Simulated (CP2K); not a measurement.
# Core excitations of formyl fluoride, part 2 of 3

Aim: the absorption lines of gas-phase formyl fluoride (F K and C K edges), atom by atom, and how they depend on functional, basis and the core-level correction.

CP2K 2026.2; core excitations of formyl fluoride by linear-response TDDFT with core-valence separation.

So far. Step 2 (Relaxing the start structure): The optimisation converged. Bond lengths (Å): F1–C2 1.382, C2–O3 1.192, C–H 1.102. Step 4 (GW2X correction, F K edge): Against PBEh(45%) in aug-cc-pVTZ, the leading line moves by +4.02 eV, to 685.65 eV.

### Step 6. GW2X correction, C K edge

Level of this step: core excitations by linear-response TDDFT with core-valence separation, all-electron GAPW, PBEh(45%), GW2X correction of the core level (CP2K).

Changed: GW2X switched on. The orbitals of the earlier run with this functional and basis are copied in, so most of the SCF is skipped.

The input, run.inp:

```
&GLOBAL
  PROJECT mol
  RUN_TYPE ENERGY
  PRINT_LEVEL LOW
  PREFERRED_DIAG_LIBRARY SCALAPACK
&END GLOBAL
&FORCE_EVAL
  &DFT
    BASIS_SET_FILE_NAME EMSL_BASIS_SETS
    POTENTIAL_FILE_NAME POTENTIAL
    AUTO_BASIS RI_XAS MEDIUM
    CHARGE 0
    &MGRID
      CUTOFF 300
      REL_CUTOFF 50
      NGRIDS 5
    &END MGRID
    &QS
      METHOD GAPW
    &END QS
    &POISSON
      PERIODIC NONE
      PSOLVER WAVELET
    &END POISSON
    &SCF
      SCF_GUESS RESTART
      EPS_SCF 1.0E-07
      MAX_SCF 60
    &END SCF
    &XC
      &XC_FUNCTIONAL
        &HYB_GGA_XC_PBEH
          _BETA 0.45
        &END HYB_GGA_XC_PBEH
      &END XC_FUNCTIONAL
      &HF
        FRACTION 0.45
        &MEMORY
          MAX_MEMORY 3600
        &END MEMORY
      &END HF
    &END XC
    &XAS_TDP
      &DONOR_STATES
        DEFINE_EXCITED BY_INDEX
        ATOM_LIST 2
        STATE_TYPES 1s
        N_SEARCH 3
        LOCALIZE
      &END DONOR_STATES
      TAMM_DANCOFF T
      N_EXCITED 30
      GRID C 150 200
      &KERNEL
        RI_REGION 3
        &XC_FUNCTIONAL
          &HYB_GGA_XC_PBEH
            _BETA 0.45
          &END HYB_GGA_XC_PBEH
        &END XC_FUNCTIONAL
        &EXACT_EXCHANGE
          FRACTION 0.45
        &END EXACT_EXCHANGE
      &END KERNEL
      &GW2X
      &END GW2X
    &END XAS_TDP
    &LOCALIZE
    &END LOCALIZE
  &END DFT
  &SUBSYS
    &CELL
      ABC 11 11 11
      PERIODIC NONE
    &END CELL
    &TOPOLOGY
      &CENTER_COORDINATES
      &END CENTER_COORDINATES
    &END TOPOLOGY
    &COORD
      F     1.255565   -0.279857   -0.002925
      C    -0.095828    0.007504   -0.000024
      O    -0.943964   -0.830656   -0.002665
      H    -0.215773    1.103008    0.005614
    &END COORD
    &KIND F
      BASIS_SET aug-cc-pVTZ
      POTENTIAL ALL
    &END KIND
    &KIND C
      BASIS_SET aug-cc-pVTZ
      POTENTIAL ALL
    &END KIND
    &KIND O
      BASIS_SET aug-cc-pVTZ
      POTENTIAL ALL
    &END KIND
    &KIND H
      BASIS_SET aug-cc-pVTZ
      POTENTIAL ALL
    &END KIND
  &END SUBSYS
&END FORCE_EVAL
```

Started as:

```bash
OMP_NUM_THREADS=2 cp2k.psmp -i run.inp -o run.out
```

Numbers of over 12 decimals in the logs are rounded to 6 here.

The log of the run:

```text
 [... SCF ...]
 Total energy:                                              -213.631390
 [...]
  # Start of calculations for donor state of type 1s for atom   2 of kind C
    The following localized MO(s) have been associated with the donor state(s)
    based on the overlap with the components of a minimal STO basis:
                                             Spin   MO index     overlap(sum)
                                                1          3          1.00753
[...]
3                        0.008014
      Final GW2X shift for this donor MO (eV):   6.329403
    Calculations done:
    First singlet XAS excitation energy (eV):                289.487267
    Ionization potentials for XPS (GW2X):                    297.360704
  !===========================================================================!
  !     End of TDDFPT driven X-rays absorption spectroscopy calculations      !
  !===========================================================================!
 ENERGY| Total FORCE_EVAL ( QS ) energy [hartree]           -212.819469
```

It took 18 s on 2 threads of Arm Neoverse V2, shared host; peak memory 1.7 GiB.

The closing ENERGY line (-212.819 Ha) differs from the SCF total energy (-213.631 Ha); it is printed after the GW2X step and isn't used here.

Against PBEh(45%) in aug-cc-pVTZ, the leading line moves by +6.33 eV, to 289.49 eV.

| atom | GW2X shift (eV) | core ionisation energy (eV) | leading line (eV) | term value (eV) |
| --- | --- | --- | --- | --- |
| C2 | 6.33 | 297.36 | 289.49 | 7.87 |

### Step 7. Another functional, F K edge

Changed: functional from PBEh(45%) to PBE0.

The input, run.inp:

```
&GLOBAL
  PROJECT mol
  RUN_TYPE ENERGY
  PRINT_LEVEL LOW
  PREFERRED_DIAG_LIBRARY SCALAPACK
&END GLOBAL
&FORCE_EVAL
  &DFT
    BASIS_SET_FILE_NAME EMSL_BASIS_SETS
    POTENTIAL_FILE_NAME POTENTIAL
    AUTO_BASIS RI_XAS MEDIUM
    CHARGE 0
    &MGRID
      CUTOFF 300
      REL_CUTOFF 50
      NGRIDS 5
    &END MGRID
    &QS
      METHOD GAPW
    &END QS
    &POISSON
      PERIODIC NONE
      PSOLVER WAVELET
    &END POISSON
    &SCF
      SCF_GUESS ATOMIC
      EPS_SCF 1.0E-07
      MAX_SCF 60
    &END SCF
    &XC
      &XC_FUNCTIONAL
        &HYB_GGA_XC_PBEH
        &END HYB_GGA_XC_PBEH
      &END XC_FUNCTIONAL
      &HF
        FRACTION 0.25
        &MEMORY
          MAX_MEMORY 3600
        &END MEMORY
      &END HF
    &END XC
    &XAS_TDP
      &DONOR_STATES
        DEFINE_EXCITED BY_INDEX
        ATOM_LIST 1
        STATE_TYPES 1s
        N_SEARCH 3
        LOCALIZE
      &END DONOR_STATES
      TAMM_DANCOFF T
      N_EXCITED 30
      GRID F 150 200
      &KERNEL
        RI_REGION 3
        &XC_FUNCTIONAL
          &HYB_GGA_XC_PBEH
          &END HYB_GGA_XC_PBEH
        &END XC_FUNCTIONAL
        &EXACT_EXCHANGE
          FRACTION 0.25
        &END EXACT_EXCHANGE
      &END KERNEL
    &END XAS_TDP
    &LOCALIZE
    &END LOCALIZE
  &END DFT
  &SUBSYS
    &CELL
      ABC 11 11 11
      PERIODIC NONE
    &END CELL
    &TOPOLOGY
      &CENTER_COORDINATES
      &END CENTER_COORDINATES
    &END TOPOLOGY
    &COORD
      F     1.255565   -0.279857   -0.002925
      C    -0.095828    0.007504   -0.000024
      O    -0.943964   -0.830656   -0.002665
      H    -0.215773    1.103008    0.005614
    &END COORD
    &KIND F
      BASIS_SET aug-cc-pVTZ
      POTENTIAL ALL
    &END KIND
    &KIND C
      BASIS_SET aug-cc-pVTZ
      POTENTIAL ALL
    &END KIND
    &KIND O
      BASIS_SET aug-cc-pVTZ
      POTENTIAL ALL
    &END KIND
    &KIND H
      BASIS_SET aug-cc-pVTZ
      POTENTIAL ALL
    &END KIND
  &END SUBSYS
&END FORCE_EVAL
```

The log of the run:

```text
 [... SCF ...]
 Total energy:                                              -213.634010
 [...]
  # Start of calculations for donor state of type 1s for atom   1 of kind F
    The following localized MO(s) have been associated with the donor state(s)
    based on the overlap with the components of a minimal STO basis:
                                             Spin   MO index     overlap(sum)
                                                1          1          0.99896
    The next best overlap for spin 1 is 0.00000 for MO with index    1
    Mulliken population analysis retricted to the associated MO(s) yields:
                                                  Spin  MO index     charge
                                                     1         1      0.999
    Calculations done:
    First singlet XAS excitation energy (eV):                671.542344
  !===========================================================================!
  !     End of TDDFPT driven X-rays absorption spectroscopy calculations      !
  !===========================================================================!
 ENERGY| Total FORCE_EVAL ( QS ) energy [hartree]           -213.634010
```

Elapsed: 34 s, on 2 threads; peak memory 1.6 GiB.

Against PBEh(45%) in aug-cc-pVTZ, the leading line moves by -10.09 eV, to 671.54 eV; the strength of F1's goes from 0.0130 to 0.0107. The next line of F1 over the strength cut lies 2.78 eV higher, against 2.06.

### Step 8. Another functional, C K edge

Changed: functional from PBEh(45%) to BHandHLYP.

The input, run.inp:

```
&GLOBAL
  PROJECT mol
  RUN_TYPE ENERGY
  PRINT_LEVEL LOW
  PREFERRED_DIAG_LIBRARY SCALAPACK
&END GLOBAL
&FORCE_EVAL
  &DFT
    BASIS_SET_FILE_NAME EMSL_BASIS_SETS
    POTENTIAL_FILE_NAME POTENTIAL
    AUTO_BASIS RI_XAS MEDIUM
    CHARGE 0
    &MGRID
      CUTOFF 300
      REL_CUTOFF 50
      NGRIDS 5
    &END MGRID
    &QS
      METHOD GAPW
    &END QS
    &POISSON
      PERIODIC NONE
      PSOLVER WAVELET
    &END POISSON
    &SCF
      SCF_GUESS ATOMIC
      EPS_SCF 1.0E-07
      MAX_SCF 60
    &END SCF
    &XC
      &XC_FUNCTIONAL
        &HYB_GGA_XC_BHANDHLYP
        &END HYB_GGA_XC_BHANDHLYP
      &END XC_FUNCTIONAL
      &HF
        FRACTION 0.5
        &MEMORY
          MAX_MEMORY 3600
        &END MEMORY
      &END HF
    &END XC
    &XAS_TDP
      &DONOR_STATES
        DEFINE_EXCITED BY_INDEX
        ATOM_LIST 2
        STATE_TYPES 1s
        N_SEARCH 3
        LOCALIZE
      &END DONOR_STATES
      TAMM_DANCOFF T
      N_EXCITED 30
      GRID C 150 200
      &KERNEL
        RI_REGION 3
        &XC_FUNCTIONAL
          &HYB_GGA_XC_BHANDHLYP
          &END HYB_GGA_XC_BHANDHLYP
        &END XC_FUNCTIONAL
        &EXACT_EXCHANGE
          FRACTION 0.5
        &END EXACT_EXCHANGE
      &END KERNEL
    &END XAS_TDP
    &LOCALIZE
    &END LOCALIZE
  &END DFT
  &SUBSYS
    &CELL
      ABC 11 11 11
      PERIODIC NONE
    &END CELL
    &TOPOLOGY
      &CENTER_COORDINATES
      &END CENTER_COORDINATES
    &END TOPOLOGY
    &COORD
      F     1.255565   -0.279857   -0.002925
      C    -0.095828    0.007504   -0.000024
      O    -0.943964   -0.830656   -0.002665
      H    -0.215773    1.103008    0.005614
    &END COORD
    &KIND F
      BASIS_SET aug-cc-pVTZ
      POTENTIAL ALL
    &END KIND
    &KIND C
      BASIS_SET aug-cc-pVTZ
      POTENTIAL ALL
    &END KIND
    &KIND O
      BASIS_SET aug-cc-pVTZ
      POTENTIAL ALL
    &END KIND
    &KIND H
      BASIS_SET aug-cc-pVTZ
      POTENTIAL ALL
    &END KIND
  &END SUBSYS
&END FORCE_EVAL
```

The log of the run:

```text
 [... SCF ...]
 Total energy:                                              -213.753835
 [...]
  # Start of calculations for donor state of type 1s for atom   2 of kind C
    The following localized MO(s) have been associated with the donor state(s)
    based on the overlap with the components of a minimal STO basis:
                                             Spin   MO index     overlap(sum)
                                                1          3          1.00761
    The next best overlap for spin 1 is 0.00000 for MO with index    1
    Mulliken population analysis retricted to the associated MO(s) yields:
                                                  Spin  MO index     charge
                                                     1         3      1.009
    Calculations done:
    First singlet XAS excitation energy (eV):                285.093428
  !===========================================================================!
  !     End of TDDFPT driven X-rays absorption spectroscopy calculations      !
  !===========================================================================!
 ENERGY| Total FORCE_EVAL ( QS ) energy [hartree]           -213.753835
```

Run time: 38 s. Hardware: 2 threads; peak memory 1.6 GiB.

Against PBEh(45%) in aug-cc-pVTZ, the leading line moves by +1.93 eV, to 285.09 eV; the strength of C2's goes from 0.0782 to 0.0826. The next line of C2 over the strength cut lies 5.28 eV higher, against 5.22.

### Step 9. Another functional, F K edge

Changed: functional from PBEh(45%) to BHandHLYP. The orbitals of the earlier run with this functional and basis are copied in, so most of the SCF is skipped.

The input, run.inp:

```
&GLOBAL
  PROJECT mol
  RUN_TYPE ENERGY
  PRINT_LEVEL LOW
  PREFERRED_DIAG_LIBRARY SCALAPACK
&END GLOBAL
&FORCE_EVAL
  &DFT
    BASIS_SET_FILE_NAME EMSL_BASIS_SETS
    POTENTIAL_FILE_NAME POTENTIAL
    AUTO_BASIS RI_XAS MEDIUM
    CHARGE 0
    &MGRID
      CUTOFF 300
      REL_CUTOFF 50
      NGRIDS 5
    &END MGRID
    &QS
      METHOD GAPW
    &END QS
    &POISSON
      PERIODIC NONE
      PSOLVER WAVELET
    &END POISSON
    &SCF
      SCF_GUESS RESTART
      EPS_SCF 1.0E-07
      MAX_SCF 60
    &END SCF
    &XC
      &XC_FUNCTIONAL
        &HYB_GGA_XC_BHANDHLYP
        &END HYB_GGA_XC_BHANDHLYP
      &END XC_FUNCTIONAL
      &HF
        FRACTION 0.5
        &MEMORY
          MAX_MEMORY 3600
        &END MEMORY
      &END HF
    &END XC
    &XAS_TDP
      &DONOR_STATES
        DEFINE_EXCITED BY_INDEX
        ATOM_LIST 1
        STATE_TYPES 1s
        N_SEARCH 3
        LOCALIZE
      &END DONOR_STATES
      TAMM_DANCOFF T
      N_EXCITED 30
      GRID F 150 200
      &KERNEL
        RI_REGION 3
        &XC_FUNCTIONAL
          &HYB_GGA_XC_BHANDHLYP
          &END HYB_GGA_XC_BHANDHLYP
        &END XC_FUNCTIONAL
        &EXACT_EXCHANGE
          FRACTION 0.5
        &END EXACT_EXCHANGE
      &END KERNEL
    &END XAS_TDP
    &LOCALIZE
    &END LOCALIZE
  &END DFT
  &SUBSYS
    &CELL
      ABC 11 11 11
      PERIODIC NONE
    &END CELL
    &TOPOLOGY
      &CENTER_COORDINATES
      &END CENTER_COORDINATES
    &END TOPOLOGY
    &COORD
      F     1.255565   -0.279857   -0.002925
      C    -0.095828    0.007504   -0.000024
      O    -0.943964   -0.830656   -0.002665
      H    -0.215773    1.103008    0.005614
    &END COORD
    &KIND F
      BASIS_SET aug-cc-pVTZ
      POTENTIAL ALL
    &END KIND
    &KIND C
      BASIS_SET aug-cc-pVTZ
      POTENTIAL ALL
    &END KIND
    &KIND O
      BASIS_SET aug-cc-pVTZ
      POTENTIAL ALL
    &END KIND
    &KIND H
      BASIS_SET aug-cc-pVTZ
      POTENTIAL ALL
    &END KIND
  &END SUBSYS
&END FORCE_EVAL
```

The log of the run:

```text
 [... SCF ...]
 Total energy:                                              -213.753835
 [...]
  # Start of calculations for donor state of type 1s for atom   1 of kind F
    The following localized MO(s) have been associated with the donor state(s)
    based on the overlap with the components of a minimal STO basis:
                                             Spin   MO index     overlap(sum)
                                                1          1          0.99918
    The next best overlap for spin 1 is 0.00000 for MO with index    1
    Mulliken population analysis retricted to the associated MO(s) yields:
                                                  Spin  MO index     charge
                                                     1         1      1.000
    Calculations done:
    First singlet XAS excitation energy (eV):                684.778414
  !===========================================================================!
  !     End of TDDFPT driven X-rays absorption spectroscopy calculations      !
  !===========================================================================!
 ENERGY| Total FORCE_EVAL ( QS ) energy [hartree]           -213.753835
```

Wall time 16 s (2 threads); peak memory 1.6 GiB.

Against PBEh(45%) in aug-cc-pVTZ, the leading line moves by +3.15 eV, to 684.78 eV; the strength of F1's goes from 0.0130 to 0.0139. The next line of F1 over the strength cut lies 1.71 eV higher, against 2.06.

[end of part 2 of 3]

[Banner, clock and machine lines of the logs are left out without a mark of their own.]

[Logs are printed without paths, hosts, clocks, repeated set-up lines and the standing remarks that a program may print on its own settings, such as how far it seeks lower states.]

[Hosts, paths, dates, database ids (printed as entryN), source tags and the programs' standing remarks are cut or masked in the printed files.]
